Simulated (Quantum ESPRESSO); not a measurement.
# AlP/GaP(110) interfaces: a series in the in-plane cubic lattice constant, part 3 of 10

Wanted: a table for AlP/GaP(110) interfaces against the in-plane cubic lattice constant, and what can be fitted to it.

Quantum ESPRESSO 7.5; plane-wave DFT, LDA, GBRV ultrasoft pseudopotentials.

So far. Step 2 (Relaxing cell and ions, 5.332 Å):  The last row is no step: it is a fresh SCF in the final cell with a new plane-wave basis, -0 meV from the row before.

The structure was built from a prototype and need not be the compound's stable phase.

**5. Relaxing cell and ions, 5.332 Å**

System of this step: GaP, held at a = 5.332 Å in the (110) plane. The structure is orthorhombic, space group Imm2 (No. 44). The conventional cell has a = 3.770 Å, b = 3.867 Å, c = 5.332 Å, α = 90.00°, β = 90.00°, γ = 90.00°. Nearest to Ga lie 4 P at 2.31 to 2.35 Å. Nearest to P lie 4 Ga at 2.31 to 2.35 Å. Farther neighbours are not listed.

m0.relax.in

```
&control
  prefix = 'm0.relax'
  outdir = './out'
  pseudo_dir = './pseudo'
  nstep = 70
  forc_conv_thr = 0.0004
  calculation = 'vc-relax'
/
&system
  ibrav = 0
  nat = 4
  ntyp = 2
  ecutwfc = 48
  ecutrho = 240
  occupations = 'smearing'
  smearing = 'fd'
  degauss = 0.002
/
&electrons
  conv_thr = 1e-09
  mixing_beta = 0.4
  electron_maxstep = 120
/
&ions
/
&cell
  cell_dofree = 'z'
  press_conv_thr = 0.4
/
ATOMIC_SPECIES
  Ga  69.7230  ga_lda_v1.4.uspp.F.UPF
  P   30.9738  p_lda_v1.5.uspp.F.UPF
CELL_PARAMETERS angstrom
  5.33200000000000 0.00000000000000 0.00000000000000
  0.00000000000000 3.77029335728667 0.00000000000000
  0.00000000000000 0.00000000000000 3.86718989656894
ATOMIC_POSITIONS crystal
  Ga  0.000000000000 0.000000000000 0.000000000000
  P   0.250000000000 0.500000000000 0.000000000000
  Ga  0.500000000000 0.500000000000 0.500000000000
  P   0.750000000000 0.000000000000 0.500000000000
K_POINTS automatic
  3 4 4 0 0 0
```

On the command line:

```console
$ OMP_NUM_THREADS=1 mpirun -n 4 pw.x -nk 2 -in m0.relax.in > m0.relax.out
```

The log of the run:

```text
[banner, memory and clock lines left out]
Program PWSCF v.7.5 starts

          URL

     Found identity + ( -0.5000 -0.5000 -0.5000) symmetry
     This is a supercell, fractional translations are disabled
     Message from routine setup:
     using ibrav=0 with symmetry is DISCOURAGED, use correct ibrav instead

     bravais-lattice index     =            0
     lattice parameter (alat)  =      10.0760  a.u.
     unit-cell volume          =     524.6351 (a.u.)^3
     number of atoms/cell      =            4
     number of atomic types    =            2
     number of electrons       =        48.00
     number of Kohn-Sham states=           29
     kinetic-energy cutoff     =      48.0000  Ry
     charge density cutoff     =     240.0000  Ry
     scf convergence threshold =      1.0E-09
     mixing beta               =       0.4000
     number of iterations used =            8  plain     mixing
     energy convergence thresh.=      1.0E-04
     force convergence thresh. =      4.0E-04
     press convergence thresh. =      4.0E-01
     Exchange-correlation=  SLA  PZ   NOGX NOGC
                           (   1   1   0   0   0   0   0)
     nstep                     =           70

     celldm(1)=  10.076020  celldm(2)=   0.000000  celldm(3)=   0.000000
     celldm(4)=   0.000000  celldm(5)=   0.000000  celldm(6)=   0.000000

     crystal axes: (cart. coord. in units of alat)
               a(1) = (   1.000000   0.000000   0.000000 )
               a(2) = (   0.000000   0.707107   0.000000 )
               a(3) = (   0.000000   0.000000   0.725279 )

     reciprocal axes: (cart. coord. in units 2 pi/alat)
               b(1) = (  1.000000  0.000000  0.000000 )
               b(2) = (  0.000000  1.414214  0.000000 )
               b(3) = (  0.000000  0.000000  1.378779 )

     PseudoPot. # 1 for Ga read from file:
     ./pseudo/ga_lda_v1.4.uspp.F.UPF
     Pseudo is Ultrasoft + core correction, Zval = 19.0
     Generated by new atomic code, or converted to UPF format
     Using radial grid of  871 points,  6 beta functions with:
                l(1) =   0
                l(2) =   0
                l(3) =   1
                l(4) =   1
                l(5) =   2
                l(6) =   2
     Q(r) pseudized with  8 coefficients,  rinner =    1.250   1.250   1.250
                                                       1.250   1.250

     PseudoPot. # 2 for P  read from file:
     ./pseudo/p_lda_v1.5.uspp.F.UPF
     Pseudo is Ultrasoft + core correction, Zval =  5.0
     Generated by new atomic code, or converted to UPF format
     Using radial grid of  903 points,  6 beta functions with:
                l(1) =   0
                l(2) =   0
                l(3) =   1
                l(4) =   1
                l(5) =   2
                l(6) =   2
     Q(r) pseudized with  8 coefficients,  rinner =    1.300   1.300   1.300
                                                       1.300   1.300

     atomic species   valence    mass     pseudopotential
     Ga               19.00    69.72300     Ga( 1.00)
     P                 5.00    30.97380     P ( 1.00)

      4 Sym. Ops. (no inversion) found

   Cartesian axes

     site n.     atom                  positions (alat units)
         1        Ga     tau(   1) = (   0.0000000   0.0000000   0.0000000  )
         2        P      tau(   2) = (   0.2500000   0.3535534   0.0000000  )
         3        Ga     tau(   3) = (   0.5000000   0.3535534   0.3626397  )
         4        P      tau(   4) = (   0.7500000   0.0000000   0.3626397  )

     number of k points=    18  Fermi-Dirac smearing, width (Ry)=  0.0020
                       cart. coord. in units 2pi/alat
        k(    1) = (   0.0000000   0.0000000   0.0000000), wk =   0.0416667
        k(    2) = (   0.0000000   0.0000000   0.3446947), wk =   0.0833333
        k(    3) = (   0.0000000   0.0000000  -0.6893895), wk =   0.0416667
        k(    4) = (   0.0000000   0.3535534   0.0000000), wk =   0.0833333
        k(    5) = (   0.0000000   0.3535534   0.3446947), wk =   0.1666667
        k(    6) = (   0.0000000   0.3535534  -0.6893895), wk =   0.0833333
        k(    7) = (   0.0000000  -0.7071068   0.0000000), wk =   0.0416667
        k(    8) = (   0.0000000  -0.7071068   0.3446947), wk =   0.0833333
        k(    9) = (   0.0000000  -0.7071068  -0.6893895), wk =   0.0416667
        k(   10) = (   0.3333333   0.0000000   0.0000000), wk =   0.0833333
        k(   11) = (   0.3333333   0.0000000   0.3446947), wk =   0.1666667
        k(   12) = (   0.3333333   0.0000000  -0.6893895), wk =   0.0833333
        k(   13) = (   0.3333333   0.3535534   0.0000000), wk =   0.1666667
        k(   14) = (   0.3333333   0.3535534   0.3446947), wk =   0.3333333
        k(   15) = (   0.3333333   0.3535534  -0.6893895), wk =   0.1666667
        k(   16) = (   0.3333333  -0.7071068   0.0000000), wk =   0.0833333
        k(   17) = (   0.3333333  -0.7071068   0.3446947), wk =   0.1666667
        k(   18) = (   0.3333333  -0.7071068  -0.6893895), wk =   0.0833333

     Dense  grid:    32955 G-vectors     FFT dimensions: (  50,  36,  40)

     Smooth grid:    23607 G-vectors     FFT dimensions: (  45,  32,  36)

     Initial potential from superposition of free atoms

     starting charge      45.9997, renormalised to      48.0000
     Starting wfcs are   32 randomized atomic wfcs

     per-process dynamical memory:    44.1 Mb

     Self-consistent Calculation

     iteration #  1     ecut=    48.00 Ry     beta= 0.40
     Davidson diagonalization with overlap
     ethr =  1.00E-02,  avg # of iterations =  3.7

     total energy              =    -855.41091766 Ry
     estimated scf accuracy    <      14.23044137 Ry

     iteration #  2     ecut=    48.00 Ry     beta= 0.40
     Davidson diagonalization with overlap
     ethr =  1.00E-02,  avg # of iterations =  3.0

     total energy              =    -861.05796884 Ry
     estimated scf accuracy    <       1.88492031 Ry

     iteration #  3     ecut=    48.00 Ry     beta= 0.40
     Davidson diagonalization with overlap
     ethr =  3.93E-03,  avg # of iterations =  2.0

     total energy              =    -861.12379264 Ry
     estimated scf accuracy    <       0.20575226 Ry

     iteration #  4     ecut=    48.00 Ry     beta= 0.40
     Davidson diagonalization with overlap
     ethr =  4.29E-04,  avg # of iterations =  2.0

     total energy              =    -861.18212940 Ry
     estimated scf accuracy    <       0.00519984 Ry

     iteration #  5     ecut=    48.00 Ry     beta= 0.40
     Davidson diagonalization with overlap
     ethr =  1.08E-05,  avg # of iterations =  6.2
[...]
iteration # 12     ecut=    48.00 Ry     beta= 0.40
     Davidson diagonalization with overlap
     ethr =  6.46E-13,  avg # of iterations =  2.6

     total energy              =    -861.18320484 Ry
     estimated scf accuracy    <          2.4E-11 Ry

     iteration # 13     ecut=    48.00 Ry     beta= 0.40
     Davidson diagonalization with overlap
     ethr =  1.00E-13,  avg # of iterations =  2.7

     End of self-consistent calculation

          k = 0.0000 0.0000 0.0000 (  2929 PWs)   bands (ev):

   -85.6592 -85.6592 -85.6528 -85.6527 -85.6523 -85.6521  -6.7230  -6.5924
    -6.5917  -6.5872  -6.5234  -6.5177  -6.5125  -6.4780  -6.4730  -6.4466
    -4.7634  -1.4957   1.0816   5.0753   5.3280   8.0245   8.1521   8.1908
     9.3717   9.7731  10.0846  11.7807  11.8935

          k = 0.0000 0.0000 0.3467 (  2922 PWs)   bands (ev):

   -85.6591 -85.6590 -85.6528 -85.6527 -85.6522 -85.6521  -6.7045  -6.6285
    -6.5809  -6.5721  -6.5359  -6.5281  -6.5033  -6.4757  -6.4756  -6.4573
    -4.2147  -1.5809   1.2888   3.8422   5.2100   5.7709   6.6323   7.8820
    10.2039  11.3583  12.4381  12.5205  12.5632

          k = 0.0000 0.0000-0.6933 (  2916 PWs)   bands (ev):

   -85.6590 -85.6590 -85.6528 -85.6528 -85.6521 -85.6521  -6.6750  -6.6750
    -6.5559  -6.5559  -6.5541  -6.5541  -6.4787  -6.4787  -6.4730  -6.4730
    -2.7920  -2.7920   2.5077   2.5077   4.4756   4.4756   6.8707   6.8707
    11.2983  11.2983  13.9019  13.9020  14.0019

          k = 0.0000 0.3536 0.0000 (  2940 PWs)   bands (ev):

   -85.6592 -85.6591 -85.6528 -85.6527 -85.6523 -85.6522  -6.7059  -6.6328
    -6.5794  -6.5706  -6.5403  -6.5233  -6.5018  -6.4770  -6.4744  -6.4587
    -4.1877  -1.5115   1.2981   3.9190   5.3188   5.5426   6.7155   7.7299
     9.8911  11.0489  12.3186  12.3251  13.0326

          k = 0.0000 0.3536 0.3467 (  2927 PWs)   bands (ev):

   -85.6591 -85.6591 -85.6528 -85.6528 -85.6522 -85.6521  -6.7015  -6.6693
    -6.5543  -6.5511  -6.5461  -6.5219  -6.4959  -6.4940  -6.4640  -6.4637
    -3.6628  -1.4078   1.2694   4.2700   4.3367   4.4228   6.3104   6.3335
    10.1341  11.7741  12.6401  13.0527  14.0235

          k = 0.0000 0.3536-0.6933 (  2930 PWs)   bands (ev):

   -85.6591 -85.6591 -85.6529 -85.6529 -85.6521 -85.6521  -6.7004  -6.7004
    -6.5386  -6.5386  -6.5294  -6.5294  -6.5008  -6.5008  -6.4599  -6.4599
    -2.3118  -2.3118   2.0818   2.0818   4.8441   4.8441   5.4406   5.4406
    10.8444  10.8444  11.5476  11.5476  14.7927

          k = 0.0000-0.7071 0.0000 (  2936 PWs)   bands (ev):

   -85.6592 -85.6592 -85.6527 -85.6527 -85.6523 -85.6522  -6.6808  -6.6808
    -6.5564  -6.5564  -6.5507  -6.5507  -6.4757  -6.4757  -6.4751  -6.4751
    -2.7016  -2.7016   2.5278   2.5278   4.5155   4.5155   6.6973   6.6973
    11.0312  11.0313  13.7761  13.7761  13.8795

          k = 0.0000-0.7071 0.3467 (  2914 PWs)   bands (ev):

   -85.6590 -85.6590 -85.6527 -85.6527 -85.6522 -85.6522  -6.7033  -6.7033
    -6.5383  -6.5383  -6.5291  -6.5291  -6.5008  -6.5008  -6.4586  -6.4586
    -2.2518  -2.2518   2.0502   2.0502   4.8588   4.8588   5.4281   5.4281
    10.7996  10.7996  11.4313  11.4313  14.3881

          k = 0.0000-0.7071-0.6933 (  2924 PWs)   bands (ev):

   -85.6589 -85.6589 -85.6529 -85.6529 -85.6521 -85.6521  -6.7247  -6.7247
    -6.5182  -6.5182  -6.5142  -6.5142  -6.5130  -6.5130  -6.4515  -6.4515
    -1.5427  -1.5427   1.0170   1.0170   5.2628   5.2628   5.2753   5.2753
     9.5394   9.5395   9.7750   9.7750  18.8268

          k = 0.3333 0.0000 0.0000 (  2910 PWs)   bands (ev):

   -85.6592 -85.6589 -85.6527 -85.6526 -85.6522 -85.6522  -6.6963  -6.6311
    -6.5745  -6.5728  -6.5372  -6.5332  -6.5107  -6.4876  -6.4664  -6.4532
    -4.2516  -2.8535   2.9676   5.5702   5.8145   5.8568   6.8991   7.1127
     9.5773  10.7034  10.8686  12.0230  13.4467

          k = 0.3333 0.0000 0.3467 (  2924 PWs)   bands (ev):

   -85.6592 -85.6591 -85.6528 -85.6528 -85.6521 -85.6521  -6.6878  -6.6492
    -6.5715  -6.5701  -6.5496  -6.5459  -6.4944  -6.4798  -6.4677  -6.4578
    -3.7454  -2.5288   1.9579   3.5205   5.1885   6.1852   7.2036   7.3300
    10.3948  10.6930  12.5949  12.8426  13.0978

          k = 0.3333 0.0000-0.6933 (  2928 PWs)   bands (ev):

   -85.6591 -85.6591 -85.6529 -85.6529 -85.6521 -85.6521  -6.6804  -6.6804
    -6.5618  -6.5618  -6.5598  -6.5598  -6.4734  -6.4734  -6.4654  -6.4654
    -2.6235  -2.6235   1.3669   1.3670   6.3136   6.3136   6.9446   6.9446
    10.4392  10.4392  12.6960  12.6960  12.9964

          k = 0.3333 0.3536 0.0000 (  2912 PWs)   bands (ev):

   -85.6592 -85.6590 -85.6527 -85.6526 -85.6522 -85.6521  -6.6901  -6.6532
    -6.5697  -6.5696  -6.5525  -6.5425  -6.4927  -6.4784  -6.4687  -6.4586
    -3.7167  -2.4888   2.0481   3.6449   5.1837   5.9654   7.0154   7.2856
    10.2414  10.4317  12.6908  12.9600  13.0965

          k = 0.3333 0.3536 0.3467 (  2936 PWs)   bands (ev):

   -85.6592 -85.6591 -85.6528 -85.6528 -85.6522 -85.6521  -6.6895  -6.6702
    -6.5612  -6.5539  -6.5535  -6.5375  -6.4871  -6.4840  -6.4682  -6.4675
    -3.2291  -2.1544   1.8682   3.2326   4.0197   5.1312   6.1389   6.9097
    11.3460  11.7719  12.4532  13.4128  13.4807

          k = 0.3333 0.3536-0.6933 (  2934 PWs)   bands (ev):

   -85.6591 -85.6591 -85.6529 -85.6529 -85.6522 -85.6522  -6.6928  -6.6928
    -6.5508  -6.5508  -6.5376  -6.5376  -6.4872  -6.4871  -6.4656  -6.4656
    -2.1631  -2.1630   1.5398   1.5398   4.6645   4.6645   6.0599   6.0599
    10.7358  10.7358  13.3467  13.3467  14.5373

          k = 0.3333-0.7071 0.0000 (  2934 PWs)   bands (ev):

   -85.6592 -85.6592 -85.6527 -85.6527 -85.6523 -85.6523  -6.6873  -6.6873
    -6.5595  -6.5595  -6.5593  -6.5593  -6.4697  -6.4697  -6.4670  -6.4670
    -2.5321  -2.5321   1.4109   1.4109   6.2972   6.2972   6.7712   6.7713
    10.1977  10.1977  12.6341  12.6341  12.8351

          k = 0.3333-0.7071 0.3467 (  2938 PWs)   bands (ev):

   -85.6592 -85.6592 -85.6528 -85.6528 -85.6522 -85.6522  -6.6964  -6.6964
    -6.5500  -6.5500  -6.5377  -6.5377  -6.4868  -6.4868  -6.4638  -6.4638
    -2.1032  -2.1032   1.5444   1.5444   4.6217   4.6217   6.0194   6.0194
    10.7045  10.7046  13.2267  13.2267  14.4742

          k = 0.3333-0.7071-0.6933 (  2936 PWs)   bands (ev):

   -85.6592 -85.6592 -85.6529 -85.6529 -85.6521 -85.6521  -6.7088  -6.7088
    -6.5376  -6.5376  -6.5199  -6.5199  -6.4981  -6.4981  -6.4624  -6.4624
    -1.4546  -1.4546   1.1832   1.1832   4.4982   4.4982   4.5895   4.5895
    11.5020  11.5020  11.7561  11.7561  15.7643

     the Fermi energy is     8.7395 ev

!    total energy              =    -861.18320484 Ry
     estimated scf accuracy    <          8.3E-12 Ry
     smearing contrib. (-TS)   =      -0.00000000 Ry
     internal energy E=F+TS    =    -861.18320484 Ry

     The total energy is F=E-TS. E is the sum of the following terms:
     one-electron contribution =    -783.47312744 Ry
     hartree contribution      =     408.80576812 Ry
     xc contribution           =    -107.48587853 Ry
     ewald contribution        =    -379.02996699 Ry

     convergence has been achieved in  13 iterations

     Forces acting on atoms (cartesian axes, Ry/au):

     atom    1 type  1   force =     0.00012289    0.00000000    0.00000000
     atom    2 type  2   force =    -0.00012224    0.00000000    0.00000000
     atom    3 type  1   force =     0.00012150    0.00000000    0.00000000
     atom    4 type  2   force =    -0.00012215    0.00000000    0.00000000

     Total force =     0.000244     Total SCF correction =     0.000002

     Computing stress (Cartesian axis) and pressure

          total   stress  (Ry/bohr**3)                   (kbar)     P=       12.20
   0.00006367   0.00000000   0.00000000            9.37        0.00        0.00
   0.00000000   0.00018920   0.00000000            0.00       27.83        0.00
   0.00000000   0.00000000  -0.00000400            0.00        0.00       -0.59

     XML data file, charge density, pseudopotentials, collected wavefunctions

                                        0.00s GPU  (    2171 calls)
```

Run time: 41 s. Hardware: 4 MPI ranks of Arm Neoverse V1, shared host; peak memory 0.34 GiB; 2.8 min of CPU time.

Relaxation path:

| step | energy less that of the first step (eV) | largest force (eV/Å) | volume (Å³) |
| --- | --- | --- | --- |
| 1 | 0.0000 | 0.2163 | 77.74 |
| 2 | -0.0047 | 0.1016 | 77.51 |
| 3 | -0.0060 | 0.0106 | 77.30 |
| 4 | -0.0060 | 0.0032 | 77.30 |
| 5 | -0.0053 | 0.0032 | 77.30 |

| cell as run | before | after | change |
| --- | --- | --- | --- |
| a (Å) | 5.332 | 5.332 | +0.0 % |
| b (Å) | 3.770 | 3.770 | -0.0 % |
| c (Å) | 3.867 | 3.845 | -0.6 % |
| volume (Å³/atom) | 19.44 | 19.33 | -0.6 % |

Final coordinates:

```xyz
4
Lattice="5.3320 0.0000 0.0000 0.0000 3.7703 0.0000 0.0000 0.0000 3.8453" Properties=species:S:1:pos:R:3 pbc="T T T"
Ga   -0.0082    0.0000    0.0000
P     1.3412    1.8851    0.0000
Ga    2.6578    1.8851    1.9226
P     4.0072    0.0000    1.9226
```

 The last row is no step: it is a fresh SCF in the final cell with a new plane-wave basis, +1 meV from the row before.

This step gave:

| Item | Value |
| --- | --- |
| free energy | -11716.9944 eV |
| Fermi energy | 8.739 eV |

[end of part 3 of 10]

[Logs are printed without paths, hosts, clocks, repeated set-up lines and the standing remarks that a program may print on its own settings, such as how far it seeks lower states.]

[Hosts, paths, dates, database ids (printed as entryN), source tags and the programs' standing remarks are cut or masked in the printed files.]

[Maps of the electrostatic potential energy from the unnamed code leave out the sawtooth potential of an applied field or a dipole correction, so their vacuum need not be flat; planar profiles and work functions include it.]
